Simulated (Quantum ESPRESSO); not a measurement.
# Zn4SeS3 (ordered alloy, x = 0.25, cubic ordering, run in its primitive cell, cell built by hand): band edges, effective masses and transport, part 4 of 6

Aim: where do the bands of Zn4SeS3 (ordered alloy, x = 0.25, cubic ordering, run in its primitive cell, cell built by hand) have their extrema, how heavy are electrons and holes, and what Seebeck coefficient follows?

Quantum ESPRESSO 7.5; DFT PBEsol, scalar-relativistic, plane waves, GBRV ultrasoft pseudopotentials.

So far, gap on the ground-state mesh (eV): step 2 (a first look on a coarse mesh) 1.75; step 3 (relaxing cell and atoms, occupations fixed, SCF threshold …) 1.80. The relaxed cell has a = 5.420 Å (conventional setting).

The structure was built from a prototype and need not be the compound's stable phase.

## Step 5: Bands over the whole zone

A mesh of 10×10×10 points at fixed density shows where the extrema lie and feeds the interpolation.

File nscf.in:

```
 &control
  verbosity = 'high'
    calculation='nscf',
    prefix='x',
    outdir='./tmp',
    pseudo_dir='./pseudo',
 /
 &system
  nbnd = 66
    ibrav=0,
    nat=8,
    ntyp=3,
    ecutwfc=45.0,
    ecutrho=270.0,
    occupations='fixed',
 /
 &electrons
  diago_full_acc = .true.
  diago_thr_init = 1.0d-9
    conv_thr=1.0d-12,
    mixing_beta=0.7,
    electron_maxstep=100,
 /
ATOMIC_SPECIES
 Se     78.9710  Se.upf
 S      32.0600  S.upf
 Zn     65.3800  Zn.upf
CELL_PARAMETERS angstrom
     5.419668056    0.000000000    0.000000000
     0.000000000    5.419668056    0.000000000
     0.000000000    0.000000000    5.419668056
ATOMIC_POSITIONS crystal
 Se     0.000000000   0.000000000   0.000000000
 S      0.000000000   0.500000000   0.500000000
 S      0.500000000   0.000000000   0.500000000
 S      0.500000000   0.500000000   0.000000000
 Zn     0.256587830   0.256587830   0.256587830
 Zn     0.256587830   0.743412170   0.743412170
 Zn     0.743412170   0.256587830   0.743412170
 Zn     0.743412170   0.743412170   0.256587830
K_POINTS automatic
 10 10 10 0 0 0
```

On the command line:

```console
$ OMP_NUM_THREADS=1 mpirun -n 4 pw.x -nk 4 -in nscf.in > nscf.out
```

The log of the run:

```text
[banner, memory and clock lines left out]
Program PWSCF v.7.5

     Atomic positions and unit cell read from directory:
     ./tmp/x.save/

     Message from routine setup:
     using ibrav=0 with symmetry is DISCOURAGED, use correct ibrav instead

     G-vector sticks info

     bravais-lattice index     =            0
     lattice parameter (alat)  =      10.2417  a.u.
     unit-cell volume          =    1074.2730 (a.u.)^3
     number of atoms/cell      =            8
     number of atomic types    =            3
     number of electrons       =       104.00
     number of Kohn-Sham states=           66
     kinetic-energy cutoff     =      45.0000  Ry
     charge density cutoff     =     270.0000  Ry
     Exchange-correlation= SLA  PW   PSX  PSC
                           (   1   4  10   8   0   0   0)

     celldm(1)=  10.241688  celldm(2)=   0.000000  celldm(3)=   0.000000
     celldm(4)=   0.000000  celldm(5)=   0.000000  celldm(6)=   0.000000

     crystal axes: (cart. coord. in units of alat)
               a(1) = (   1.000000   0.000000   0.000000 )
               a(2) = (   0.000000   1.000000   0.000000 )
               a(3) = (   0.000000   0.000000   1.000000 )

     reciprocal axes: (cart. coord. in units 2 pi/alat)
               b(1) = (  1.000000  0.000000  0.000000 )
               b(2) = (  0.000000  1.000000  0.000000 )
               b(3) = (  0.000000  0.000000  1.000000 )

     PseudoPot. # 1 for Se read from file:
     ./pseudo/Se.upf
     Pseudo is Ultrasoft + core correction, Zval =  6.0
     Using radial grid of  877 points,  6 beta functions with:
                l(1) =   0
                l(2) =   0
                l(3) =   1
                l(4) =   1
                l(5) =   2
                l(6) =   2
     Q(r) pseudized with  8 coefficients,  rinner =    1.300   1.300   1.300
                                                       1.300   1.300

     PseudoPot. # 2 for S  read from file:
     ./pseudo/S.upf
     Pseudo is Ultrasoft + core correction, Zval =  6.0
     Using radial grid of  907 points,  6 beta functions with:
                l(1) =   0
                l(2) =   0
                l(3) =   1
                l(4) =   1
                l(5) =   2
                l(6) =   2
     Q(r) pseudized with  8 coefficients,  rinner =    1.300   1.300   1.300
                                                       1.300   1.300

     PseudoPot. # 3 for Zn read from file:
     ./pseudo/Zn.upf
     Pseudo is Ultrasoft, Zval = 20.0
     Using radial grid of  943 points,  6 beta functions with:
                l(1) =   0
                l(2) =   0
                l(3) =   1
                l(4) =   1
                l(5) =   2
                l(6) =   2
     Q(r) pseudized with  8 coefficients,  rinner =    1.100   1.100   1.100
                                                       1.100   1.100

     atomic species   valence    mass     pseudopotential
     Se                6.00    78.97100     Se( 1.00)
     S                 6.00    32.06000     S ( 1.00)
     Zn               20.00    65.38000     Zn( 1.00)

     24 Sym. Ops. (no inversion) found

   Cartesian axes

     site n.     atom                  positions (alat units)
         1        Se     tau(   1) = (   0.0000000   0.0000000   0.0000000  )
         2        S      tau(   2) = (   0.0000000   0.5000000   0.5000000  )
         3        S      tau(   3) = (   0.5000000   0.0000000   0.5000000  )
         4        S      tau(   4) = (   0.5000000   0.5000000   0.0000000  )
         5        Zn     tau(   5) = (   0.2565878   0.2565878   0.2565878  )
         6        Zn     tau(   6) = (   0.2565878   0.7434122   0.7434122  )
         7        Zn     tau(   7) = (   0.7434122   0.2565878   0.7434122  )
         8        Zn     tau(   8) = (   0.7434122   0.7434122   0.2565878  )

   Crystallographic axes

     site n.     atom                  positions (cryst. coord.)
         1        Se     tau(   1) = (  0.0000000  0.0000000  0.0000000  )
         2        S      tau(   2) = (  0.0000000  0.5000000  0.5000000  )
         3        S      tau(   3) = (  0.5000000  0.0000000  0.5000000  )
         4        S      tau(   4) = (  0.5000000  0.5000000  0.0000000  )
         5        Zn     tau(   5) = (  0.2565878  0.2565878  0.2565878  )
         6        Zn     tau(   6) = (  0.2565878  0.7434122  0.7434122  )
         7        Zn     tau(   7) = (  0.7434122  0.2565878  0.7434122  )
         8        Zn     tau(   8) = (  0.7434122  0.7434122  0.2565878  )

     number of k points=    56
                       cart. coord. in units 2pi/alat
        k(    1) = (   0.0000000   0.0000000   0.0000000), wk =   0.0020000
        k(    2) = (   0.0000000   0.0000000   0.1000000), wk =   0.0120000
        k(    3) = (   0.0000000   0.0000000   0.2000000), wk =   0.0120000
        k(    4) = (   0.0000000   0.0000000   0.3000000), wk =   0.0120000
        k(    5) = (   0.0000000   0.0000000   0.4000000), wk =   0.0120000
        k(    6) = (   0.0000000   0.0000000  -0.5000000), wk =   0.0060000
        [...]

                       cryst. coord.
        k(    1) = (   0.0000000   0.0000000   0.0000000), wk =   0.0020000
        k(    2) = (   0.0000000   0.0000000   0.1000000), wk =   0.0120000
        k(    3) = (   0.0000000   0.0000000   0.2000000), wk =   0.0120000
        k(    4) = (   0.0000000   0.0000000   0.3000000), wk =   0.0120000
        k(    5) = (   0.0000000   0.0000000   0.4000000), wk =   0.0120000
        k(    6) = (   0.0000000   0.0000000  -0.5000000), wk =   0.0060000
        [...]

     Dense  grid:    80581 G-vectors     FFT dimensions: (  54,  54,  54)

     Smooth grid:    43819 G-vectors     FFT dimensions: (  45,  45,  45)

     Dynamical RAM for                 wfc:       5.51 MB

     Dynamical RAM for     wfc (w. buffer):       5.51 MB

     Dynamical RAM for           str. fact:       3.69 MB

     Dynamical RAM for           local pot:       0.00 MB

     Dynamical RAM for          nlocal pot:      12.03 MB

     Dynamical RAM for                qrad:       3.96 MB

     Dynamical RAM for          rho,v,vnew:       7.29 MB

     Dynamical RAM for           G-vectors:       4.95 MB

     Dynamical RAM for          h,s,v(r/c):       0.80 MB

     Dynamical RAM for          <psi|beta>:       0.15 MB

     Dynamical RAM for                 psi:      11.03 MB

     Dynamical RAM for                hpsi:      11.03 MB

     Dynamical RAM for                spsi:      11.03 MB

     Dynamical RAM for      wfcinit/wfcrot:      11.13 MB

     Dynamical RAM for           addusdens:      59.33 MB

     The potential is recalculated from file :
     ./tmp/x.save/charge-density

     Starting wfcs are   68 randomized atomic wfcs

     Band Structure Calculation
     Davidson diagonalization with overlap

     Computing kpt #:     1  of    14 on this pool

     Computing kpt #:     2  of    14 on this pool

     Computing kpt #:     3  of    14 on this pool

     Computing kpt #:     4  of    14 on this pool

     Computing kpt #:     5  of    14 on this pool

     Computing kpt #:     6  of    14 on this pool

     Computing kpt #:     7  of    14 on this pool

     Computing kpt #:     8  of    14 on this pool

     Computing kpt #:     9  of    14 on this pool

     Computing kpt #:    10  of    14 on this pool

     Computing kpt #:    11  of    14 on this pool

     Computing kpt #:    12  of    14 on this pool

     Computing kpt #:    13  of    14 on this pool

     Computing kpt #:    14  of    14 on this pool

     ethr =  1.00E-09,  avg # of iterations = 51.0

     End of band structure calculation

          k = 0.0000 0.0000 0.0000 (  5449 PWs)   bands (ev):

  -117.8145-117.8145-117.8145-117.8145 -72.1522 -72.1520 -72.1520 -72.1520
   -72.1390 -72.1390 -72.1389 -72.1389 -72.1389 -72.1388 -72.1388 -72.1388
    -6.4514  -5.1796  -5.1796  -5.1340   0.3427   0.3427   0.3427   0.3976
     0.3976   0.3976   0.7276   0.7276   0.7276   0.7483   0.7483   0.7483
     0.8906   0.8906   0.9653   0.9653   0.9653   1.0735   1.1213   1.1213
     2.1568   2.1568   2.1568   4.4785   4.4785   4.4785   4.6822   4.6822
     4.6822   6.9550   6.9550   6.9550   8.7545   9.8016  10.1209  10.1209
    10.7250  10.7250  10.7250  13.0662  13.0662  13.0662  17.6996  17.6996
    17.6996  18.1662

          k = 0.0000 0.0000 0.1000 (  5462 PWs)   bands (ev):

  -117.8145-117.8145-117.8145-117.8145 -72.1522 -72.1521 -72.1520 -72.1520
   -72.1390 -72.1390 -72.1389 -72.1389 -72.1389 -72.1389 -72.1388 -72.1388
    -6.4251  -5.2099  -5.1790  -5.1415   0.3406   0.3571   0.3571   0.3935
     0.4040   0.4040   0.7192   0.7211   0.7211   0.7412   0.7463   0.7463
     0.8877   0.8923   0.9611   0.9611   0.9635   1.0467   1.1180   1.1385
     2.1552   2.1552   2.2934   4.4256   4.4622   4.4622   4.6146   4.6886
     4.6886   6.6754   6.8766   6.8766   9.0452   9.9345  10.2176  10.2709
    10.7771  10.8719  10.8719  12.9203  13.1809  13.1809  17.4057  17.4057
    17.4341  17.9604

          k = 0.0000 0.0000 0.2000 (  5482 PWs)   bands (ev):

  -117.8145-117.8145-117.8145-117.8145 -72.1522 -72.1521 -72.1521 -72.1521
   -72.1390 -72.1390 -72.1389 -72.1389 -72.1389 -72.1389 -72.1388 -72.1388
    -6.3477  -5.3139  -5.1775  -5.1447   0.3349   0.3822   0.3955   0.3955
[...]
16.7469  17.0935

          k = 0.0000 0.0000 0.3000 (  5486 PWs)   bands (ev):

  -117.8145-117.8145-117.8145-117.8145 -72.1522 -72.1521 -72.1521 -72.1521
[...]
11.3834  11.8778  11.8778  12.0911  13.9978  13.9978  15.8065  15.9552
    15.9552  15.9987

     [... levels at further points cut ...]
          k =-0.5000-0.5000-0.5000 (  5520 PWs)   bands (ev):

  -117.8145-117.8145-117.8145-117.8145 -72.1523 -72.1521 -72.1521 -72.1521
   -72.1390 -72.1390 -72.1390 -72.1389 -72.1389 -72.1389 -72.1389 -72.1389
    -5.4982  -5.4982  -5.4982  -5.4633   0.4725   0.4725   0.5015   0.5015
     0.5015   0.5399   0.5399   0.5399   0.9177   0.9177   0.9177   0.9214
     0.9214   0.9221   0.9221   0.9221   1.0559   1.0994   1.0994   1.0994
     1.1964   1.4743   1.4743   1.4743   5.7678   5.7678   5.8832   5.8832
     5.8832   6.3061   6.3061   6.3061   9.9061   9.9061   9.9061  10.1635
    13.4793  13.4793  13.4793  13.5519  13.5519  13.5519  13.8335  13.8335
    15.0519  15.8381

     highest occupied, lowest unoccupied level (ev):     6.9550    8.7545

     XML data file, pseudopotentials, collected wavefunctions
```

Elapsed: 2.1 min, on 4 MPI ranks of Arm Neoverse V1, shared host; peak memory 0.12 GiB.

This step gave:

```yaml
gap_on_the_band_mesh: 1.800 eV
```

(Part 4 of 6 ends here.)

[Launcher and loader lines and one remark on files are left out of these logs.]

[Logs are printed without paths, hosts, clocks, repeated set-up lines and the standing remarks that a program may print on its own settings, such as how far it seeks lower states.]

[Hosts, paths, dates, database ids (printed as entryN), source tags and the programs' standing remarks are cut or masked in the printed files.]
